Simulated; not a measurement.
# NaLiMgSe2: complex band structure

Wanted: the relaxed cell of NaLiMgSe2, its band edges and its decay constants. It is built by putting Se for S, Mg for Zn in the NaLiZnS2 structure of space group P3m1, with the volume rescaled by atomic radii. The parent structure comes from the Materials Project.

Program: an electronic-structure code. Level of theory: r2SCAN DFT, plane waves, PAW files, in the first sound run; inputs show where later runs differ. Results are calculated unless marked as measured.

Most raw output is cut from this account.

The structure was built from a prototype and need not be the compound's stable phase.

### 1. The starting structure

Symmetry: P3m1, No. 156, trigonal system. The conventional cell has a = 4.157 Å, b = 4.157 Å, c = 7.124 Å, α = 90.00°, β = 90.00°, γ = 120.00°. Nearest to Na lie 6 Se at 2.97 to 3.18 Å. Li has 4 Se at 2.48 to 2.69 Å nearest. Nearest to Mg lie 4 Se at 2.42 to 2.55 Å. Nearest to Se lie 3 Mg at 2.55 Å and 1 Li at 2.69 Å and 3 Na at 3.18 Å. Se has 1 Mg at 2.42 Å and 3 Li at 2.48 Å and 3 Na at 2.97 Å nearest. It derives from NaLiZnS2. Se for S, Mg for Zn in the NaLiZnS2 structure of space group P3m1. Farther neighbours and most contacts between anions are not listed.

### 2. Cell and atoms at rest

The substituted atoms don't fit the parent's cell, so cell and atoms relax together. A small smearing keeps the run stable in case the gap closes on the way.

The input, input.yaml:

```yaml
crystal:
  lattice:
    - [4.1569616269, 0.0, 0.0]
    - [-2.0784808135, 3.6000343715, 0.0]
    - [0.0, 0.0, 7.123576482]
  atoms:
    - { symbol: Na, position: [0.0, 0.0, 0.026164] }
    - { symbol: Li, position: [0.3333333333, 0.6666666667, 0.356647] }
    - { symbol: Mg, position: [0.6666666667, 0.3333333333, 0.611634] }
    - { symbol: Se, position: [0.3333333333, 0.6666666667, 0.733812] }
    - { symbol: Se, position: [0.6666666667, 0.3333333333, 0.271743] }
kpoints:
  mp_grid: { grid: [6, 6, 4] }
scf:
  occupations: { method: gaussian, width: 0.03 }
hamiltonian:
  xc: r2scan
output:
  forces: true
  stress: true
relax:
  f_tol: 0.02
  max_steps: 60
  cell: {}
```

The run is started by

```console
$ dft run input.yaml --threads 2 --pin off --max-ram 4096MiB --backend cpu --events-out ev --progress --plain --runs-dir out
```

Wall time 27 s (2 threads of Intel Xeon Platinum 8488C (Sapphire Rapids), shared host); peak memory 0.66 GiB.

Relaxation path:

```csv
step,energy less that of the first step (eV),largest force component (eV/Å),pressure (GPa),volume (Å³)
1,0.0000,0.8312,2.93,106.61
2,-0.0929,0.1433,0.24,110.88
3,-0.0945,0.0437,0.03,111.41
4,-0.0947,0.0094,-0.02,111.54
5*,-0.0951,0.0095,-0.02,111.54
```

Relaxation steps marked * repeat the geometry before them on a plane-wave basis chosen anew for their cell, so energy and pressure can jump there.

The run keeps the 6 symmetry operations that it works with, so distortions that break them were not tested.

```csv
"conventional cell, symmetrised",before,after,change
a (Å),4.157,4.256,+2.4 %
b (Å),4.157,4.256,+2.4 %
c (Å),7.124,7.110,-0.2 %
volume (Å³/atom),21.32,22.31,+4.6 %
```

The atoms that moved most (Å, as changes of fractional coordinates times the final cell):

```csv
atom,dx,dy,dz,length
Li2,0.000,0.000,-0.086,0.086
Se4,0.000,0.000,0.067,0.067
Se5,0.000,0.000,-0.060,0.060
Mg3,0.000,0.000,0.057,0.057
Na1,0.000,0.000,0.022,0.022
```

Numbers from this step:

- free energy: -14583.5482 eV
- Fermi energy: 5.519 eV
- pressure: -0.01709 GPa

The largest force component on a free atom ends at 0.0095 eV/Å.

### 3. The bulk crystal and its band edges

The energy window and the wavevectors of the next steps follow from the band edges, so these are searched first, off the mesh as well.

The input, input.yaml:

```yaml
crystal:
  lattice:
    - [4.2560024524, 0.0, 0.0]
    - [-2.1280012262, 3.6858062423, 0.0]
    - [0.0, 0.0, 7.1102962061]
  atoms:
    - { symbol: Na, position: [0.0, 0.0, 0.0292537303] }
    - { symbol: Li, position: [0.3333333333, 0.6666666667, 0.3445509736] }
    - { symbol: Mg, position: [0.6666666667, 0.3333333333, 0.6196368784] }
    - { symbol: Se, position: [0.3333333333, 0.6666666667, 0.7432258082] }
    - { symbol: Se, position: [0.6666666667, 0.3333333333, 0.2633326094] }
kpoints:
  mp_grid: { grid: [6, 6, 4] }
  band_path: { path: [VBM, CBM], npoints: 30 }
scf:
  occupations: { method: fixed }
hamiltonian:
  xc: r2scan
output:
  eigenvalues: true
  write_potential: true
  write_density: true
  volumetric_format: npy
  elf: true
```

Elapsed: 18 s, on 2 threads; peak memory 0.63 GiB; 36 s of CPU time.

This step gave:

- Fermi energy: 4.106 eV
- gap on the k-mesh: 2.826 eV
- gap on path: 2.826 eV, by band count; negative where bands overlap
- direct gap on path: 2.826 eV
- edge places on path: 0, 0 1/A along the path

Levels at VBM (eV): -3.29, -0.99, -0.99, -0.26, 0.00, 0.00, 2.83, 5.02, 6.81, 6.81, 7.38, 7.63.

Valence density in the ac plane at fractional y = 0.333, with atoms of Mg and Se within 0.2 Å of it. It is the smooth field of the valence electrons, not physical close to the nuclei.

Ten steps, logarithmic in the rise over the least value, from '0' (0 e/Å³) to '9' (35 e/Å³), each cell a mean:
```
00000000000000
00000000000000
00000000000000
00000000000000
00110000000000
01110000000000
01110000233100
00000002687300
00000003798410
00000002576300
00000000233100
00000000010000
00000001111100
00000011222110
00000012344211
00000113687421
00000124898521
00000124787521
00000012454311
00000011222110
00000000111000
00000000000000
00000000000000
```
Columns run along a (4.3 Å), rows up along c (7.1 Å). Atoms in or near the plane, at fractional coordinates: Mg at (0.67, 0.62), Se at (0.67, 0.26).

ELF in the ac plane at fractional y = 0.333, with atoms of Mg and Se within 0.2 Å of it. It is the smooth field of the valence electrons, not physical close to the nuclei.

Ten even steps from '0' (0.01) to '9' (0.82), each cell a mean:
```
00000000000000
22222100000001
56666420000013
78887641000135
88888752000147
88888751000037
88888730233116
88888512444303
67776303423402
34554202444301
12221100122001
10001233222332
20001478888875
41003789999997
62015899888999
73026999645899
83027998413799
83027999635899
72015999988999
41003799999998
10000479999985
00000136777641
00000002333210
```
Columns run along a (4.3 Å), rows up along c (7.1 Å). Atoms in or near the plane, at fractional coordinates: Mg at (0.67, 0.62), Se at (0.67, 0.26).

Electrostatic potential energy in the ac plane at fractional y = 0.333, with atoms of Mg and Se within 0.2 Å of it. With pseudopotentials it is smooth inside the atoms' cores, unlike the true potential.

Values in eV, 23 rows by 14 columns, each cell a mean:
```
  7   7   6   7   7   8   8   9   9   9   9   9   8   8
  8   7   7   7   8   8   8   9   9   9   9   9   8   8
  8   8   7   7   8   8   8   8   8   8   8   8   8   8
  8   7   7   7   7   8   8   7   7   6   6   7   8   8
  7   6   6   6   7   7   7   5   4   3   3   5   6   7
  6   6   5   5   6   6   5   1  -2  -5  -3   0   4   6
  6   6   6   6   6   5   2  -5 -16 -27 -21  -8   1   4
  6   7   7   7   6   4   0 -17 -34 -37 -36 -24  -4   3
  6   7   8   8   7   4  -1 -22 -37 -37 -37 -28  -5   2
  7   8   8   8   7   4   0 -15 -33 -37 -36 -21  -3   3
  7   8   8   8   7   6   3  -4 -14 -21 -17  -6   1   5
  8   8   8   8   8   7   5   3   0  -2  -1   2   5   7
  8   8   8   8   8   8   7   5   3   2   3   5   7   8
  8   8   7   8   8   8   7   3  -2  -5  -4   2   6   8
  8   8   7   7   8   7   4  -8 -13 -12 -13 -10   1   7
  8   8   7   8   8   6  -1 -13  -8  -3  -6 -12  -6   5
  8   8   8   8   8   6  -5 -12  -3   1  -1  -9  -9   4
  8   8   8   8   8   6  -3 -12  -6  -1  -4 -11  -7   4
  8   8   8   8   8   7   3  -9 -12 -10 -12 -11   0   6
  8   8   7   7   8   8   7   1  -5  -8  -6   0   6   8
  7   7   6   7   7   8   8   7   6   5   5   7   8   8
  7   6   6   6   7   8   8   9   9   8   9   9   8   8
  7   6   6   6   7   8   8   9   9   9   9   9   8   8
```
Columns run along a (4.3 Å; values clipped at the 3rd and 97th percentile), rows up along c (7.1 Å). Atoms in or near the plane, at fractional coordinates: Mg at (0.67, 0.62), Se at (0.67, 0.26).

The searched edges give 2.83 eV, as on the mesh.

### 4. Complex bands, plane (100), k-mesh 6×4×6

This step: r2SCAN DFT, plane waves, PAW files; complex bands by layer matching along the plane's normal.

The same crystal is laid in a cell whose first two vectors span the (100) plane (indices of the standard conventional cell, whose axes can be ordered otherwise than in the bulk input). At fixed energy and wavevector in the plane the solver finds all kz, real and complex. A few wavevectors are listed, (0, 0) and (0.5, 0) in units of the plane's reciprocal vectors; the slowest state needn't be among them.

The input, input.yaml:

```yaml
crystal:
  lattice:
    - [4.256002452, 0.0, 0.0]
    - [0.0, 7.110296206, 0.0]
    - [2.128001226, 0.0, 3.685806242]
  atoms:
    - { symbol: Na, position: [0.0, 0.0292537303, 0.0] }
    - { symbol: Li, position: [0.3333333333, 0.3445509736, 0.3333333333] }
    - { symbol: Mg, position: [0.6666666667, 0.6196368784, 0.6666666667] }
    - { symbol: Se, position: [0.3333333333, 0.7432258082, 0.3333333333] }
    - { symbol: Se, position: [0.6666666667, 0.2633326094, 0.6666666667] }
kpoints:
  mp_grid: { grid: [6, 4, 6] }
scf:
  occupations: { method: fixed }
hamiltonian:
  xc: r2scan
output:
  eigenvalues: true
  transmission:
    leads: [[0, 0]]
    kpoints: [[0.0, 0.0], [0.5, 0.0]]
    e_range: [-1.0, 3.83]
    de: 0.1
```

Run time: 46 s. Hardware: 2 threads; peak memory 1.2 GiB.

Numbers from this step:

| Property | Result |
| --- | --- |
| level to which the leads are filled | 1.413 eV from the Fermi level |
| decay constant at the filling level, zone centre | 0.2144 Å⁻¹ |
| decay constant at the filling level, slowest listed point | 0.2144 Å⁻¹ |

K parallel (0, 0); values up to 1.5 1/Å, a degenerate pair printed once or twice; energies at which all values exceed this have no row. Im kz of the slowest decaying states against energy, zero at the highest filled level on the SCF mesh:

```csv
energy (eV),decay 1 (Å⁻¹),decay 2 (Å⁻¹),decay 3 (Å⁻¹),decay 4 (Å⁻¹)
-1.00,0.485,1.05,1.28,1.29
-0.80,0.113,0.252,0.375,1.03
-0.60,0.154,0.184,0.337,1.01
-0.40,0.174,0.391,0.984,1.06
-0.20,0.184,0.428,0.963,0.971
0.00,0.0022,0.00319,0.283,0.419
0.20,0.126,0.273,0.295,0.470
0.30,0.150,0.278,0.353,0.474
0.50,0.181,0.289,0.458,0.728
0.70,0.199,0.3,0.490,0.746
0.90,0.21,0.311,0.513,0.760
1.10,0.215,0.321,0.530,0.772
1.30,0.216,0.329,0.543,0.765
1.50,0.212,0.335,0.553,0.731
1.70,0.205,0.340,0.560,0.694
1.90,0.195,0.344,0.565,0.657
2.10,0.179,0.345,0.568,0.619
2.30,0.159,0.345,0.569,0.582
2.50,0.130,0.344,0.545,0.569
2.60,0.110,0.342,0.526,0.568
2.80,0.0387,0.338,0.488,0.565
3.00,0.332,0.448,0.561,0.670
3.20,0.324,0.403,0.556,0.625
3.40,0.315,0.352,0.550,0.584
3.60,0.290,0.303,0.542,0.543
3.80,0.205,0.288,0.502,0.534
```

K parallel (0.5, 0); values up to 1.5 1/Å, a degenerate pair printed once or twice; energies at which all values exceed this have no row. The Im kz of the slowest decaying states by energy, zero at the highest filled level on the SCF mesh:

```csv
energy (eV),decay 1 (Å⁻¹),decay 2 (Å⁻¹),decay 3 (Å⁻¹),decay 4 (Å⁻¹)
-1.00,0.0446,0.289,-,-
-0.80,0.263,0.303,-,-
-0.60,0.319,0.374,-,-
-0.40,0.155,0.332,0.436,-
-0.20,0.226,0.343,0.477,1.50
0.00,0.27,0.352,0.508,1.48
0.20,0.300,0.360,0.530,1.46
0.30,0.311,0.364,0.540,1.45
0.50,0.326,0.372,0.555,1.43
0.70,0.335,0.381,0.566,1.41
0.90,0.339,0.389,0.575,1.39
1.10,0.339,0.396,0.581,1.36
1.30,0.337,0.401,0.585,1.34
1.50,0.333,0.405,0.587,1.32
1.70,0.327,0.407,0.587,1.29
1.90,0.319,0.408,0.586,1.27
2.10,0.310,0.407,0.583,1.24
2.30,0.299,0.404,0.578,1.22
2.50,0.286,0.400,0.572,1.19
2.60,0.279,0.398,0.569,1.17
2.80,0.262,0.392,0.561,1.15
3.00,0.243,0.384,0.552,1.12
3.20,0.221,0.375,0.541,1.09
3.40,0.194,0.364,0.529,1.06
3.60,0.160,0.351,0.515,1.02
3.80,0.112,0.337,0.499,0.991
```

At the listed wavevectors the last open channel is at -0.10 eV and the next at +2.90 eV on the grid. At +1.40 eV, the grid energy nearest the filling level (the middle of the gap on the SCF mesh), the slowest state at the listed wavevectors decays with κ = 0.214 Å⁻¹, its amplitude falling by e over 4.7 Å. Through 1 nm of this crystal that state's transmission falls by exp(−2 × 0.214 Å⁻¹ × 10 Å) = 0.014.

### 5. Decay over the two-dimensional zone

The listed points could miss the slowest state, so one energy near mid-gap is solved on a mesh of 8×4.

input.yaml, as its differences from that of step 4:

```diff
@@ -19,6 +19,2 @@
   eigenvalues: true
-  transmission:
-    leads: [[0, 0]]
-    kpoints: [[0.0, 0.0], [0.5, 0.0]]
-    e_range: [-1.0, 3.83]
-    de: 0.1
+  transmission: { leads: [[0, 0]], kmesh: [8, 4], e_range: [1.41, 1.42], de: 0.05 }
```

Elapsed: 30 s, on 2 threads; peak memory 1.2 GiB.

Numbers from this step:

* least decay constant on the mesh: 0.2142 Å⁻¹

Slowest decay constant (1/Å; 0 where a channel is open) over k1 and k2. At 1.4100 eV from the Fermi level.

Ten even steps from '_' (0.214) to '@' (0.381):
```
####@@%%::%%@@##
####@@##__##@@##
####@@%%::%%@@##
%%%%@@@@--@@@@%%
```
Columns: k1 (b1) from -0.5 to 0.375; rows upwards: k2 (b2) from -0.5 to 0.25.

The least value on the mesh is 0.214 Å⁻¹ at +1.41 eV. At that energy the listed points give about 0.214 Å⁻¹ by interpolation, so the mesh holds no clearly slower state.

### 6. Decaying states in the gap, plane (001), k-mesh 6×6×4

The same for the (001) plane, at (0, 0) and (0.5, 0), to see how the decay depends on direction.

The input, input.yaml:

```yaml
crystal:
  lattice:
    - [4.256002452, 0.0, 0.0]
    - [2.128001226, 3.685806242, 0.0]
    - [0.0, 0.0, 7.110296206]
  atoms:
    - { symbol: Na, position: [0.0, 0.0, 0.0292537303] }
    - { symbol: Li, position: [0.6666666667, 0.6666666667, 0.3445509736] }
    - { symbol: Mg, position: [0.3333333333, 0.3333333333, 0.6196368784] }
    - { symbol: Se, position: [0.6666666667, 0.6666666667, 0.7432258082] }
    - { symbol: Se, position: [0.3333333333, 0.3333333333, 0.2633326094] }
kpoints:
  mp_grid: { grid: [6, 6, 4] }
scf:
  occupations: { method: fixed }
hamiltonian:
  xc: r2scan
output:
  eigenvalues: true
  transmission:
    leads: [[0, 0]]
    kpoints: [[0.0, 0.0], [0.5, 0.0]]
    e_range: [-1.0, 3.83]
    de: 0.08
```

Elapsed: 17 s, on 2 threads; peak memory 0.8 GiB.

Numbers from this step:

```
decay constant at the filling level, zone centre          : 0.2105 Å⁻¹
decay constant at the filling level, slowest listed point : 0.2105 Å⁻¹
```

K parallel (0, 0); values up to 1.5 1/Å, a degenerate pair printed once or twice; energies at which all values exceed this have no row. The Im kz of the slowest decaying states by energy, zero at the highest filled level on the SCF mesh:

```csv
energy (eV),decay 1 (Å⁻¹),decay 2 (Å⁻¹),decay 3 (Å⁻¹),decay 4 (Å⁻¹)
-1.0000,0.106,1.33,1.36,1.42
-0.7600,0.403,1.31,1.34,1.40
-0.5200,0.440,1.30,1.32,1.37
-0.2800,0.393,1.28,1.30,1.34
-0.0400,0.110,1.27,1.28,1.31
0.2800,0.161,0.473,1.25,1.25
0.5200,0.183,0.568,1.23,1.23
0.7600,0.198,0.630,1.20,1.20
1.0000,0.207,0.676,1.17,1.18
1.2400,0.211,0.714,1.13,1.15
1.4800,0.210,0.747,1.09,1.12
1.7200,0.204,0.779,1.05,1.09
1.9600,0.192,0.817,0.989,1.06
2.2800,0.166,0.888,1.02,1.11
2.5200,0.132,0.875,0.985,1.10
2.7600,0.0655,0.860,0.947,1.08
3.0000,0.843,0.906,1.07,-
3.2400,0.825,0.861,1.05,-
3.4800,0.806,0.810,1.04,-
3.7200,0.753,0.785,1.02,-
```

K parallel (0.5, 0); values up to 1.5 1/Å, a degenerate pair printed once or twice; energies at which all values exceed this have no row. The Im kz of the slowest decaying states by energy, zero at the highest filled level on the SCF mesh:

```csv
energy (eV),decay 1 (Å⁻¹),decay 2 (Å⁻¹),decay 3 (Å⁻¹),decay 4 (Å⁻¹)
-1.0000,0.0919,0.323,1.19,-
-0.7600,0.134,0.219,1.17,-
-0.5200,0.123,0.219,1.14,-
-0.2800,0.264,0.349,1.11,-
-0.0400,0.293,0.434,1.09,-
0.2800,0.319,0.499,1.05,-
0.5200,0.332,0.530,1.02,-
0.7600,0.340,0.553,0.993,-
1.0000,0.345,0.570,0.964,-
1.2400,0.346,0.582,0.933,-
1.4800,0.344,0.591,0.902,-
1.7200,0.340,0.596,0.869,-
1.9600,0.333,0.598,0.835,-
2.2800,0.318,0.598,0.788,-
2.5200,0.304,0.596,0.750,-
2.7600,0.286,0.591,0.710,-
3.0000,0.262,0.585,0.667,-
3.2400,0.231,0.578,0.621,-
3.4800,0.186,0.568,0.570,1.50
3.7200,0.0824,0.512,0.558,1.48
```

At the listed wavevectors the last open channel is at -0.04 eV and the next at +2.84 eV on the grid. At +1.40 eV, the grid energy nearest the filling level (the middle of the gap on the SCF mesh), the slowest state at the listed wavevectors decays with κ = 0.210 Å⁻¹, its amplitude falling by e over 4.8 Å; the first such run, plane (100), gave 0.214 Å⁻¹.

### 7. Band edges at another level, cutoff 1440 eV

This step: r2SCAN DFT, plane waves, JTH PAW files.

The edges again with JTH files, at the same atoms. Against that run the cutoff is 1440 eV against 500.

The input, input.yaml:

```yaml
crystal:
  lattice:
    - [4.2560024524, 0.0, 0.0]
    - [-2.1280012262, 3.6858062423, 0.0]
    - [0.0, 0.0, 7.1102962061]
  atoms:
    - { symbol: Na, position: [0.0, 0.0, 0.0292537303] }
    - { symbol: Li, position: [0.3333333333, 0.6666666667, 0.3445509736] }
    - { symbol: Mg, position: [0.6666666667, 0.3333333333, 0.6196368784] }
    - { symbol: Se, position: [0.3333333333, 0.6666666667, 0.7432258082] }
    - { symbol: Se, position: [0.6666666667, 0.3333333333, 0.2633326094] }
kpoints:
  mp_grid: { grid: [6, 6, 4] }
  band_path: { path: [VBM, CBM], npoints: 30 }
scf:
  occupations: { method: fixed }
hamiltonian:
  xc: r2scan
  pseudopotentials: { kind: paw, source: jth }
output:
  eigenvalues: true
```

Wall time 55 s (2 threads); peak memory 2.4 GiB.

Numbers from this step:

```
free energy        : -8797.1306 eV
Fermi energy       : 3.243 eV
gap on the k-mesh  : 2.825 eV
gap on path        : 2.825 eV, by band count; negative where bands overlap
direct gap on path : 2.825 eV
```

Levels at VBM (eV): -3.29, -1.00, -1.00, -0.27, 0.00, 0.00, 2.83, 5.01, 6.80, 6.80, 7.37.

The searched edges give 2.83 eV, as on the mesh.

### 8. Complex bands at another level

This step: r2SCAN DFT, plane waves, JTH PAW files; complex bands by layer matching along the plane's normal.

The complex bands at that level, over its own gap, at (0, 0) and (0.5, 0).

The input, input.yaml:

```yaml
crystal:
  lattice:
    - [4.256002452, 0.0, 0.0]
    - [0.0, 7.110296206, 0.0]
    - [2.128001226, 0.0, 3.685806242]
  atoms:
    - { symbol: Na, position: [0.0, 0.0292537303, 0.0] }
    - { symbol: Li, position: [0.3333333333, 0.3445509736, 0.3333333333] }
    - { symbol: Mg, position: [0.6666666667, 0.6196368784, 0.6666666667] }
    - { symbol: Se, position: [0.3333333333, 0.7432258082, 0.3333333333] }
    - { symbol: Se, position: [0.6666666667, 0.2633326094, 0.6666666667] }
kpoints:
  mp_grid: { grid: [6, 4, 6] }
scf:
  occupations: { method: fixed }
hamiltonian:
  xc: r2scan
  pseudopotentials: { kind: paw, source: jth }
output:
  eigenvalues: true
  transmission:
    leads: [[0, 0]]
    kpoints: [[0.0, 0.0], [0.5, 0.0]]
    e_range: [-1.0, 3.83]
    de: 0.1
```

It took 0.38 s on 2 threads; peak memory 0.27 GiB.

The input was rejected at the start.

The program's message: “Error: memory limit exceeded: the `transmission` phase of `transmission` needs 7.01 GiB against the run's memory maximum of 4.00 GiB; largest carriers: transmission 5.21 GiB, source scf tables 1.48 Gi …”

(Part 1 of 2 ends here.)

[Logs are printed without paths, hosts, clocks, repeated set-up lines and the standing remarks that a program may print on its own settings, such as how far it seeks lower states.]

[Hosts, paths, dates, database ids (printed as entryN), source tags and the programs' standing remarks are cut or masked in the printed files.]
